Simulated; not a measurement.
# Si_i (4-fold void) in SiC (F-43m), charge 0

How does the lattice of SiC (F-43m) respond to Si_i (4-fold void) at charge 0, and which states lie at the filling edge? The model is a cell of 54 host atoms with 1 Si put in.

Calculated with an electronic-structure code; plane-wave PAW DFT, r2SCAN; relaxation and single points of a defect supercell.

## 1. Starting point

The cell holds 55 atoms: 28 Si and 27 C. Cell: a = 9.242 Å, b = 9.242 Å, c = 9.242 Å, α = 60.0°, β = 60.0°, γ = 60.0°. It derives from SiC (space group F-43m). Nearest the centre at fractional (0.250, 0.917, 0.250): Si55 at 0.00 Å, Si21 at 1.89 Å, Si3 at 1.89 Å, Si19 at 1.89 Å, Si33 at 1.89 Å, C4 at 2.18 Å, C20 at 2.18 Å, C2 at 2.18 Å.

Coordinates:

```xyz
55
Lattice="0.0000 6.5349 6.5349 6.5349 0.0000 6.5349 6.5349 6.5349 0.0000" Properties=species:S:1:pos:R:3 pbc="T T T"
Si    0.0000    0.0000    0.0000
C     1.0891    1.0891    1.0891
Si    2.1783    2.1783    0.0000
C     3.2674    3.2674    1.0891
Si    4.3566    4.3566    0.0000
C     5.4457    5.4457    1.0891
Si    2.1783    0.0000    2.1783
C     3.2674    1.0891    3.2674
Si    4.3566    2.1783    2.1783
C     5.4457    3.2674    3.2674
Si    6.5349    4.3566    2.1783
C     7.6240    5.4457    3.2674
Si    4.3566    0.0000    4.3566
C     5.4457    1.0891    5.4457
Si    6.5349    2.1783    4.3566
C     7.6240    3.2674    5.4457
Si    8.7132    4.3566    4.3566
C     9.8023    5.4457    5.4457
Si    0.0000    2.1783    2.1783
C     1.0891    3.2674    3.2674
Si    2.1783    4.3566    2.1783
C     3.2674    5.4457    3.2674
Si    4.3566    6.5349    2.1783
C     5.4457    7.6240    3.2674
Si    2.1783    2.1783    4.3566
C     3.2674    3.2674    5.4457
Si    4.3566    4.3566    4.3566
C     5.4457    5.4457    5.4457
Si    6.5349    6.5349    4.3566
C     7.6240    7.6240    5.4457
Si    4.3566    2.1783    6.5349
C     5.4457    3.2674    7.6240
Si    6.5349    4.3566    6.5349
C     7.6240    5.4457    7.6240
Si    8.7132    6.5349    6.5349
C     9.8023    7.6240    7.6240
Si    0.0000    4.3566    4.3566
C     1.0891    5.4457    5.4457
Si    2.1783    6.5349    4.3566
C     3.2674    7.6240    5.4457
Si    4.3566    8.7132    4.3566
C     5.4457    9.8023    5.4457
Si    2.1783    4.3566    6.5349
C     3.2674    5.4457    7.6240
Si    4.3566    6.5349    6.5349
C     5.4457    7.6240    7.6240
Si    6.5349    8.7132    6.5349
C     7.6240    9.8023    7.6240
Si    4.3566    4.3566    8.7132
C     5.4457    5.4457    9.8023
Si    6.5349    6.5349    8.7132
C     7.6240    7.6240    9.8023
Si    8.7132    8.7132    8.7132
C     9.8023    9.8023    9.8023
Si    7.6240    3.2674    7.6240
```

Screening for the image-charge correction: ε∞ = 7.06, ε0 = 10.43, computed on the host (DFPT, PBEsol, on the r2SCAN cell), and a cell off the functional's own equilibrium shifts the ionic part.

The cell's shortest repeat is 9.2 Å.

Spin is on, and the cell's moment is fixed at 2 μB.

## 2. Relaxation, r2SCAN

Random displacements of about 0.05 Å break the site symmetry at the start, so that the relaxation can reach a distorted minimum if there is one. Forces are taken on a 2×2×2 shifted mesh. The moment is locked at 2 μB to get this spin state; other moments, where tried, are runs of their own.

The input, q0_M2.relax/input.yaml:

```yaml
crystal:
  lattice:
    - [0.0, 2.17829624, 2.17829624]
    - [2.17829624, 0.0, 2.17829624]
    - [2.17829624, 2.17829624, 0.0]
  atoms:
    - { symbol: Si, position: [0.0, 0.0, 0.0] }
    - { symbol: C, position: [0.25, 0.25, 0.25] }
  supercell: [3, 3, 3]
  defects: [{ interstitial: { symbol: Si, position: [0.25, 0.916667, 0.25] } }]
basis:
  ecutwfc: 500
  xc_grid: 2
hamiltonian:
  xc: r2scan
  pseudopotentials: { kind: paw, paw: { folder: soft_1 } }
kpoints:
  mp_grid: { grid: [2, 2, 2], shift: [0.5, 0.5, 0.5] }
magnetization:
  spin_polarized: true
  initial_magnetization: 2
  spin_locking: { lock_magnetization: hard }
scf:
  occupations: { method: fixed }
  max_iter: 100
output:
  forces: true
  charged_corrections: { epsilon: 7.06, static_epsilon: 10.43 }
relax:
  f_tol: 0.02
  max_steps: 80
  random_displacement: { amplitude: 0.05, seed: 4358 }
checkpoint:
  write: "../q0_M2.relax.run"
  compress: false
  write_wavefunctions: true
  write_every: 100000
```

Launch:

```bash
> dft run input.yaml --threads 4 --pin off --max-ram 7536MiB --backend cpu --events-out ev --progress --plain --runs-dir out
```

Numbers of over 12 decimals in the logs are rounded to 6 here.

What it wrote:

```text
[... repeated set-up lines and file paths are left out, and long positions are rounded to six places ...]
Warning: This run holds its total moment fixed (magnetization.spin_locking.lock_magnetization: hard) and mixes its density by anderson or broyden (scf.mixing.algorithm, typed or taken by auto). [...]
Engine: dft, aarch64-unknown-linux-gnu
Pseudopotentials: kind: paw
Pseudopotential: Si, paw, valence charge 4, recommended cutoff 500 eV (meta_gga), soft_1/Si.paw
Pseudopotential: C, paw, valence charge 4, recommended cutoff 500 eV (meta_gga), soft_1/C.paw
Functional definition: r2SCAN
  parameter k0 = 0.174
  parameter k1 = 0.065
  parameter a1 = 4.9479
  exchange = r2scan_x(k0 = k0, k1 = k1, a1 = a1)
  correlation = r2scan_c
Crystal: 55 atoms, lattice volume = 558.142 Å³
Basis set: ecut = 500 eV, 14163 PW (Γ), exchange–correlation on 144×144×144 points (8 copies of the dense FFT grid, shifted against one another)
Bands: 166, of which v1, the nominal top of the filled ones, is band 110 counted from 1 (109 counted from 0)
Symmetry: 1 space group operations
k-points: 4 of 8 (time reversal used)
Non-local potential: Si, projectors of the file, l = 0: 2, l = 1: 2, l = 2: 1
Non-local potential: C, projectors of the file, l = 0: 2, l = 1: 2, l = 2: 1
PAW form: soft (Blöchl's): semilocal exchange-correlation on the pseudo side does not see the compensation charge
PAW frozen core: Si, regenerated for the run's functional (the file was generated under x = pbe(κ = 0.804, μ = 0.219515), c = pbe(β = 0.066725))
PAW frozen core: C, regenerated for the run's functional (the file was generated under x = pbe(κ = 0.804, μ = 0.219515), c = pbe(β = 0.066725))
PAW one-centre angular grid: Si, 302 points (default); XC on 160 Gauss nodes
PAW one-centre angular grid: C, 302 points (default); XC on 219 of its mesh's 2255 points in the sphere
Initial density: superposition of atomic densities (chi_scale 0.1, normalization cell)
Starting moments: Σ|m| = 2 μB on 55 of 55 sites
Initial wavefunctions: pseudopotential atomic-orbital guess
Functional: x = r2scan, c = r2scan; τ floored in thin density (d = 2e-4 eV/Å³)
SCF iter   1: F=—  HF=-24721.532097 eV  |F-HF|=—  |Δ(HF+E_count)|=         —  Δρ=7.15e-2 (↑7.12e-2 ↓7.15e-2)  dr2=1.41e2  dr2_τ=3.72e0  dr2_m=1.32e-1  M=2.000 μB ∫|m|=2.000 μB  β_m=1.20  ethr=3.10e-3  ⟨swp⟩=5.0  Hψ=4692  notcnv=0  defer=416
preconditioner: auto → Resta (q_TF=auto, 2.336 Å⁻¹)  ε∞=3.9  [insulator: Δε(μ)=0.128 eV  Ē_g=13.651 eV  n_scr=112 (ndim 8)  ℏωp=23.3 eV  f_vac=0.000  ε∞_Penn≈3.9]
spin=Collinear: Resta preconditioning applied to the charge; magnetization (m = ρ↑ − ρ↓) channel mixes plain (no charge-response kernel on spin).
SCF iter   2: F=—  HF=-24694.523442 eV  |F-HF|=—  |Δ(HF+E_count)|=    2.70e1  Δρ=4.17e-2 (↑4.17e-2 ↓4.17e-2)  dr2=4.66e1  dr2_τ=1.87e-1  dr2_m=5.72e-3  M=2.000 μB ∫|m|=2.054 μB  β_m=1.20  ethr=3.10e-3  ⟨swp⟩=3.0  Hψ=2361  notcnv=0  defer=422  κ⁻¹=1.0e0(r=1)
SCF iter   3: F=—  HF=-24685.649293 eV  |F-HF|=—  |Δ(HF+E_count)|=    8.87e0  Δρ=1.58e-2 (↑1.55e-2 ↓1.58e-2)  dr2=3.80e0  dr2_τ=1.74e-2  dr2_m=8.80e-3  M=2.000 μB ∫|m|=2.112 μB  β_m=1.20  ethr=3.10e-3  ⟨swp⟩=3.0  Hψ=2130  notcnv=0  defer=420  κ⁻¹=6.3e-2(r=2)
SCF iter   4: F=—  HF=-24686.057837 eV  |F-HF|=—  |Δ(HF+E_count)|=   4.09e-1  Δρ=1.03e-2 (↑1.03e-2 ↓1.03e-2)  dr2=1.35e0  dr2_τ=7.19e-3  dr2_m=1.49e-3  M=2.000 μB ∫|m|=2.067 μB  β_m=1.20  ethr=1.73e-3  ⟨swp⟩=3.0  Hψ=2067  notcnv=0  defer=432  κ⁻¹=3.6e-3(r=3)
SCF iter   5: F=—  HF=-24686.261614 eV  |F-HF|=—  |Δ(HF+E_count)|=   2.04e-1  Δρ=1.46e-3 (↑1.41e-3 ↓1.46e-3)  dr2=2.54e-2  dr2_τ=3.75e-4  dr2_m=3.37e-3  M=2.000 μB ∫|m|=2.026 μB  β_m=1.20  ethr=6.13e-4  ⟨swp⟩=3.0  Hψ=1863  notcnv=0  defer=432  κ⁻¹=1.3e-4(r=4)
SCF iter   6: F=—  HF=-24686.278921 eV  |F-HF|=—  |Δ(HF+E_count)|=   1.73e-2  Δρ=7.57e-4 (↑7.57e-4 ↓7.23e-4)  dr2=1.15e-2  dr2_τ=6.07e-5  dr2_m=2.25e-4  M=2.000 μB ∫|m|=2.037 μB  β_m=1.20  ethr=1.15e-5  ⟨swp⟩=4.0  Hψ=1992  notcnv=0  defer=432  κ⁻¹=1.0e-4(r=5)
SCF iter   7: F=—  HF=-24686.279895 eV  |F-HF|=—  |Δ(HF+E_count)|=   9.73e-4  Δρ=4.94e-4 (↑4.61e-4 ↓4.94e-4)  dr2=4.19e-3  dr2_τ=2.05e-5  dr2_m=6.28e-5  M=2.000 μB ∫|m|=2.041 μB  β_m=1.20  ethr=5.21e-6  ⟨swp⟩=3.1  Hψ=1965  notcnv=0  defer=432  κ⁻¹=2.2e-5(r=6)
SCF iter   8: F=—  HF=-24686.280500 eV  |F-HF|=—  |Δ(HF+E_count)|=   6.06e-4  Δρ=2.43e-4 (↑2.43e-4 ↓2.38e-4)  dr2=7.27e-4  dr2_τ=5.60e-6  dr2_m=1.69e-5  M=2.000 μB ∫|m|=2.039 μB  β_m=1.20  ethr=1.90e-6  ⟨swp⟩=2.5  Hψ=2095  notcnv=0  defer=432  κ⁻¹=2.0e-6(r=7)
SCF iter   9: F=—  HF=-24686.280788 eV  |F-HF|=—  |Δ(HF+E_count)|=   2.88e-4  Δρ=1.13e-4 (↑1.13e-4 ↓1.11e-4)  dr2=1.64e-4  dr2_τ=9.53e-7  dr2_m=2.64e-6  M=2.000 μB ∫|m|=2.039 μB  β_m=1.20  ethr=3.31e-7  ⟨swp⟩=2.0  Hψ=1823  notcnv=0  defer=432  κ⁻¹=9.1e-7(r=8)
SCF iter  10: F=—  HF=-24686.280871 eV  |F-HF|=—  |Δ(HF+E_count)|=   8.26e-5  Δρ=3.43e-5 (↑2.81e-5 ↓3.43e-5)  dr2=1.71e-5  dr2_τ=7.41e-8  dr2_m=5.47e-7  M=2.000 μB ∫|m|=2.039 μB  β_m=1.20  ethr=7.45e-8  ⟨swp⟩=2.1  Hψ=1822  notcnv=0  defer=432  κ⁻¹=4.8e-7(r=8)
SCF iter  11: F=—  HF=-24686.280876 eV  |F-HF|=—  |Δ(HF+E_count)|=   4.65e-6  Δρ=1.61e-5 (↑1.40e-5 ↓1.61e-5)  dr2=3.69e-6  dr2_τ=2.05e-8  dr2_m=2.51e-7  M=2.000 μB ∫|m|=2.039 μB  β_m=1.20  ethr=4.55e-9  ⟨swp⟩=4.2  Hψ=3786  notcnv=0  κ⁻¹=1.7e-6(r=8)
SCF iter  12: F=—  HF=-24686.280877 eV  |F-HF|=—  |Δ(HF+E_count)|=   9.80e-7  Δρ=9.75e-6 (↑9.75e-6 ↓8.09e-6)  dr2=1.47e-6  dr2_τ=7.57e-9  dr2_m=7.68e-8  M=2.000 μB ∫|m|=2.039 μB  β_m=1.20  ethr=1.68e-9  ⟨swp⟩=4.0  Hψ=3784  notcnv=0  κ⁻¹=3.2e-7(r=8)
SCF iter  13: F=-24686.280877 eV  HF=-24686.280877 eV  |F-HF|=1.13e-8  |Δ(HF+E_count)|=   1.72e-7  Δρ=4.40e-6 (↑4.40e-6 ↓4.31e-6)  dr2=3.34e-7  dr2_τ=1.52e-9  dr2_m=6.89e-9  M=2.000 μB ∫|m|=2.039 μB  ethr=6.70e-10  ⟨swp⟩=4.0  Hψ=3784  notcnv=0
SCF 1 converged in 13 iterations: F = -24686.280877 eV  dr2 = 3.34e-7
  greatest PAW one-centre occupation: 0.864 electrons in one spin orbital (limit 2), on the Si atom at site 54 (counted from 0), in its partial waves of l = 0
relax step   1: F+E_penalty+E_count = -24686.28087684 eV  Δ(F+E_penalty+E_count) = +0.000e0 eV  max|allowed force component| = 7.423e0 eV/Å  Δτ_max = 0.0000 Å  (13 SCF iters, dr2 threshold 1.00e-5 eV, accepted)
[... the SCF cycles and remarks between the steps are left out from here to the last step ...]
relax step   2: F+E_penalty+E_count = -24691.27790471 eV  Δ(F+E_penalty+E_count) = -4.997e0 eV  max|allowed force component| = 2.528e0 eV/Å  Δτ_max = 0.1942 Å  (10 SCF iters, dr2 threshold 1.00e-4 eV, accepted)
[...]
relax step  22: F+E_penalty+E_count = -24694.07912549 eV  Δ(F+E_penalty+E_count) = -9.732e-2 eV  max|allowed force component| = 3.732e-1 eV/Å  Δτ_max = 0.1954 Å  (8 SCF iters, dr2 threshold 9.13e-5 eV, accepted)
relax step  23: F+E_penalty+E_count = -24694.19234252 eV  Δ(F+E_penalty+E_count) = -1.132e-1 eV  max|allowed force component| = 3.957e-1 eV/Å  Δτ_max = 0.2000 Å  (8 SCF iters, dr2 threshold 1.00e-4 eV, accepted)
relax step  24: F+E_penalty+E_count = -24694.28547709 eV  Δ(F+E_penalty+E_count) = -9.313e-2 eV  max|allowed force component| = 9.049e-1 eV/Å  Δτ_max = 0.1951 Å  (8 SCF iters, dr2 threshold 1.00e-4 eV, accepted)
relax step  25: F+E_penalty+E_count = -24694.45086980 eV  Δ(F+E_penalty+E_count) = -1.654e-1 eV  max|allowed force component| = 1.780e-1 eV/Å  Δτ_max = 0.1533 Å  (7 SCF iters, dr2 threshold 1.00e-4 eV, accepted)
relax step  26: F+E_penalty+E_count = -24694.45700331 eV  Δ(F+E_penalty+E_count) = -6.134e-3 eV  max|allowed force component| = 3.699e-2 eV/Å  Δτ_max = 0.0132 Å  (8 SCF iters, dr2 threshold 1.98e-6 eV, accepted)
relax step  27: F+E_penalty+E_count = -24694.45726651 eV  Δ(F+E_penalty+E_count) = -2.632e-4 eV  max|allowed force component| = 2.933e-2 eV/Å  Δτ_max = 0.0042 Å  (8 SCF iters, accepted)
SCF iter   1: F=—  HF=-24694.457706 eV  |F-HF|=—  |Δ(HF+E_count)|=         —  Δρ=4.58e-5 (↑4.43e-5 ↓4.58e-5)  dr2=6.27e-5  dr2_τ=7.12e-6  dr2_m=2.08e-7  M=2.000 μB ∫|m|=2.039 μB  β_m=1.20  ethr=2.95e-7  ⟨swp⟩=5.0  Hψ=2666  notcnv=0  defer=431
SCF iter   2: F=—  HF=-24694.457477 eV  |F-HF|=—  |Δ(HF+E_count)|=   2.29e-4  Δρ=3.32e-5 (↑3.30e-5 ↓3.32e-5)  dr2=2.96e-5  dr2_τ=4.03e-8  dr2_m=1.40e-8  M=2.000 μB ∫|m|=2.039 μB  β_m=1.20  ethr=2.85e-8  ⟨swp⟩=2.0  Hψ=1896  notcnv=0  defer=430  κ⁻¹=1.0e0(r=1)
SCF iter   3: F=—  HF=-24694.457474 eV  |F-HF|=—  |Δ(HF+E_count)|=   2.99e-6  Δρ=1.65e-5 (↑1.65e-5 ↓1.65e-5)  dr2=5.46e-6  dr2_τ=1.56e-8  dr2_m=1.62e-9  M=2.000 μB ∫|m|=2.038 μB  β_m=1.20  ethr=1.34e-8  ⟨swp⟩=2.5  Hψ=1690  notcnv=0  defer=430  κ⁻¹=1.8e-1(r=2)
SCF iter   4: F=—  HF=-24694.457475 eV  |F-HF|=—  |Δ(HF+E_count)|=   1.95e-7  Δρ=7.46e-6 (↑7.40e-6 ↓7.46e-6)  dr2=1.16e-6  dr2_τ=3.00e-9  dr2_m=5.22e-10  M=2.000 μB ∫|m|=2.038 μB  β_m=1.20  ethr=2.48e-9  ⟨swp⟩=2.1  Hψ=1474  notcnv=0  defer=430  κ⁻¹=8.8e-3(r=3)
SCF iter   5: F=—  HF=-24694.457475 eV  |F-HF|=—  |Δ(HF+E_count)|=   2.73e-7  Δρ=1.93e-6 (↑1.93e-6 ↓1.87e-6)  dr2=9.21e-8  dr2_τ=2.71e-10  dr2_m=5.45e-10  M=2.000 μB ∫|m|=2.038 μB  β_m=1.20  ethr=4.55e-11  ⟨swp⟩=3.0  Hψ=4666  notcnv=0  κ⁻¹=5.5e-4(r=4)
SCF iter   6: F=-24694.457475 eV  HF=-24694.457475 eV  |F-HF|=3.33e-9  |Δ(HF+E_count)|=   1.51e-8  Δρ=1.06e-6 (↑1.06e-6 ↓1.04e-6)  dr2=2.50e-8  dr2_τ=8.36e-11  dr2_m=9.63e-11  M=2.000 μB ∫|m|=2.038 μB  ethr=4.19e-11  ⟨swp⟩=3.9  Hψ=3129  notcnv=0
SCF 28 converged in 6 iterations: F = -24694.457475 eV  dr2 = 2.50e-8
relax step  28: F+E_penalty+E_count = -24694.45747498 eV  Δ(F+E_penalty+E_count) = -2.085e-4 eV  max|allowed force component| = 5.040e-3 eV/Å  Δτ_max = 0.0017 Å  (6 SCF iters, accepted)
NSCF: frozen V_eff on 4 k-points
the band table was solved once a step of the walk had ended and its energy, with any forces and stress, was formed, with the checks that follow a solve (7873 applications of the Hamiltonian). They found nothing against the state; [...]
iter 1 solved again at ethr=1.14e-11 eV; its pass at ethr=3.10e-3 eV (dr2=2.50e-8 eV) is discarded
SCF iter   1: F=—  HF=-24694.457475 eV  |F-HF|=—  |Δ(HF+E_count)|=         —  Δρ=1.06e-6 (↑1.06e-6 ↓1.04e-6)  dr2=2.50e-8  dr2_τ=8.35e-11  dr2_m=9.62e-11  M=2.000 μB ∫|m|=2.038 μB  β_m=1.20  ethr=1.14e-11  ⟨swp⟩=1.0  Hψ=3688  notcnv=0
SCF iter   2: F=-24694.457475 eV  HF=-24694.457475 eV  |F-HF|=4.34e-9  |Δ(HF+E_count)|=   3.23e-9  Δρ=8.02e-7 (↑8.02e-7 ↓7.88e-7)  dr2=1.33e-8  dr2_τ=4.15e-11  dr2_m=8.82e-12  M=2.000 μB ∫|m|=2.038 μB  ethr=1.13e-11  ⟨swp⟩=2.6  Hψ=2266  notcnv=0
SCF 29 converged in 2 iterations: F = -24694.457475 eV  dr2 = 1.33e-8
NSCF: frozen V_eff on 4 k-points
the band table was solved once a step of the walk had ended and its energy, with any forces and stress, was formed, with the checks that follow a solve (4985 applications of the Hamiltonian). They found nothing against the state; [...]
SCF converged after 2 iterations
Stability not checked: this state was not tested for a lower state beside it, because the mixer in use, unlike msr1, does not test its closes by its own steps (another_mixer; see scf.mixing.algorithm and scf.lower_state_search)
Magnetization: 2.0000 μB (111.0000 up, 109.0000 down)
Absolute magnetization: 2.0398 μB (∫|ρ↑−ρ↓|, with the PAW one-centre terms)
Spin contamination: 0.0118 ħ² per cell (⟨S²⟩ above its minimum at these occupations)
Per-site moments (μB) at R_I (Å): [(0.00567488, 0.774877), (0.00938197, 0.752142), (0.013199, 0.752142), [... 52 left out ...]
Free energy (F): -24694.457475 eV
Harris-Foulkes:  -24694.457475 eV  (|F-HF|=4.34e-9)
Internal energy: -24694.457475 eV  (E = F + TS)
E sigma→0 (E₀):  -24694.457475 eV
Fermi energy:    12.375979 (↑ 12.510271, ↓ 12.116750) eV
--- Per-component energies (eV) ---
  E_band       = 751.253737
  E_kinetic    = 3681.845834
  E_local      = -2538.701047  (includes V_loc(G=0)·N_el)
  E_nonlocal   = 1209.316374
  E_hartree    = 874.383544
  E_xc         = -2800.125863
  E_vxc        = -3246.620647  (∫ρ·V_xc dr)
  E_paw        = -17256.574608  (= ΣΔE_a)
  E_vpaw       = -255.364617  (= ΣTr[D̂ρ^β])
  E_aug_tail   = 0.000408  (compensation charges beyond the density's cutoff)
  E_vtau       = 152.010510  (kinetic-family band-sum trace: ∫τ·v_τ [+ j·A + Jᵃ·Aᵃ] dr)
  E_ewald      = -7861.793094
  E_core_change = -2.809022  (= ΣΔE_core)
  E_smearing   = -0.000000  (= −TS)
  E_closure    = -0.000000  (closes the sum)
  Σ components = -24694.457475   (vs F -24694.457475, Δ=0.00e0)
--- Forces (eV/Å), atoms counted from 1 ---
  atom   1  Si    -0.00199872    -0.00040762    -0.00077552
  atom   2  C      0.00026604     0.00096189     0.00107780
  atom   3  Si    -0.00044417     0.00299924     0.00031406
  atom   4  C      0.00045156     0.00114759     0.00018870
  [... 11 atoms left out ...]
  atom  16  C      0.00086179     0.00085207     0.00088580
  [... 2 atoms left out ...]
  atom  19  Si    -0.00008109     0.00126285     0.00043016
  atom  20  C     -0.00001107     0.00085401    -0.00280118
  atom  21  Si    -0.00028845    -0.00015706    -0.00150836
  [... 11 atoms left out ...]
  atom  33  Si     0.00062486    -0.00022754     0.00065486
  atom  34  C     -0.00108880     0.00089985     0.00136396
  [... 20 atoms left out ...]
  atom  55  Si     0.00019649    -0.00208110    -0.00325862
  max |Σ_I F_I| component: 6.50e-3 eV/Å
--- Band table (eV; the first three rows and the last of 8) ---
  k-point 0 ↑: bands = ["-7.4328", "-5.9849", "-5.2287", "-4.9737", [... 158 left out ...] "18.5086", "18.5359", "18.6594", "18.6595"]
  k-point 1 ↑: bands = ["-7.3620", "-5.9774", "-5.6093", "-5.2219", [... 158 left out ...] "18.2280", "18.3064", "18.4625", "18.4921"]
  [... further k-points left out ...]
--- Relaxed structure (28 steps of the walk, 26 accepted, 0 SCFs on fresh bases) ---
  F+E_penalty+E_count = -24694.45747498 eV   max|allowed force component| = 5.040e-3 eV/Å
  atoms:
    - { symbol: Si, position: [0.002047, 0.000305, -0.004416] }
    - { symbol: C, position: [0.087104, 0.085770, 0.073958] }
    - { symbol: Si, position: [-0.010782, 0.014084, 0.314878] }
    - { symbol: C, position: [0.087686, 0.079498, 0.413337] }
    [... 11 atoms left out ...]
    - { symbol: C, position: [0.087036, 0.751838, 0.412703] }
    [... 2 atoms left out ...]
    - { symbol: Si, position: [0.336171, 0.000970, -0.005881] }
    - { symbol: C, position: [0.420781, 0.085573, 0.074312] }
    - { symbol: Si, position: [0.349055, 0.013845, 0.315843] }
    [... 11 atoms left out ...]
    - { symbol: Si, position: [0.349284, 0.654024, 0.314879] }
    - { symbol: C, position: [0.414703, 0.752484, 0.413352] }
    [... 20 atoms left out ...]
    - { symbol: Si, position: [0.168973, 0.833755, 0.494614] }
```

Run time: 21 min. Hardware: 4 threads of Arm Neoverse V2, shared host; peak memory 3.2 GiB.

Step by step (22 of 28):

| step | energy less that of the first step (eV) | largest force component (eV/Å) |
| --- | --- | --- |
| 1 | 0.0000 | 7.4225 |
| 2 | -4.9970 | 2.5282 |
| 4 | -6.2810 | 0.7953 |
| 5 | -6.4962 | 1.0079 |
| 6 | -6.7014 | 1.0367 |
| 7 | -6.9117 | 0.8136 |
| 9 | -7.1046 | 0.5054 |
| 10 | -7.1544 | 0.3639 |
| 11 | -7.1922 | 0.4988 |
| 13 | -7.3352 | 0.4270 |
| 14 | -7.1054 | 2.2218 |
| 15 | -7.3927 | 0.1577 |
| 16 | -7.4288 | 0.3240 |
| 18 | -6.1223 | 3.6999 |
| 19 | -7.5655 | 0.3290 |
| 20 | -7.6194 | 0.3402 |
| 22 | -7.7982 | 0.3732 |
| 23 | -7.9115 | 0.3957 |
| 24 | -8.0046 | 0.9049 |
| 25 | -8.1700 | 0.1780 |
| 27 | -8.1764 | 0.0293 |
| 28 | -8.1766 | 0.0050 |

Relaxation steps 14, 18 were tried and not accepted.

The atoms that moved most (Å, from the sites as typed, ahead of the random displacement, the mean shift of all atoms taken out):

| atom | dx | dy | dz | length |
| --- | --- | --- | --- | --- |
| Si55 | 1.065 | 1.065 | -1.074 | 1.849 |
| Si3 | -0.021 | -0.195 | 0.019 | 0.197 |
| Si33 | -0.195 | -0.021 | 0.019 | 0.197 |
| Si21 | -0.016 | -0.016 | 0.191 | 0.192 |
| Si17 | -0.021 | -0.021 | -0.156 | 0.158 |
| Si35 | -0.016 | 0.151 | 0.024 | 0.154 |
| Si5 | 0.151 | -0.016 | 0.024 | 0.154 |
| C18 | -0.039 | -0.039 | 0.042 | 0.069 |

The largest force component ends at 0.0050 eV/Å, within the tolerance of 0.02 eV/Å. The energy fell by 8.18 eV, counted from the randomly displaced start.

Neighbours of Si55 at the end:

| atom | distance (Å) |
| --- | --- |
| C34 | 1.854 |
| C4 | 1.854 |
| C18 | 1.854 |
| C16 | 1.855 |
| Si33 | 2.349 |
| Si3 | 2.349 |
| Si17 | 2.349 |
| Si21 | 2.354 |
| Si5 | 2.354 |
| Si35 | 2.354 |

Among the atoms that came to bonding distance: Si55–Si5 2.35 Å (from 3.61); Si55–Si17 2.35 Å (from 3.61); Si55–C18 1.85 Å (from 3.77).

(Part 1 of 2 ends here.)

[Logs are printed without paths, hosts, clocks, repeated set-up lines and the standing remarks that a program may print on its own settings, such as how far it seeks lower states.]

[Hosts, paths, dates, database ids (printed as entryN), source tags and the programs' standing remarks are cut or masked in the printed files.]

[A defect's name tells the site on which it was built; relaxed atoms can leave that site.]

[For some hosts the program warned that the k-mesh of the response run may be too coarse for force constants and the static dielectric constant; such warnings are not shown here.]
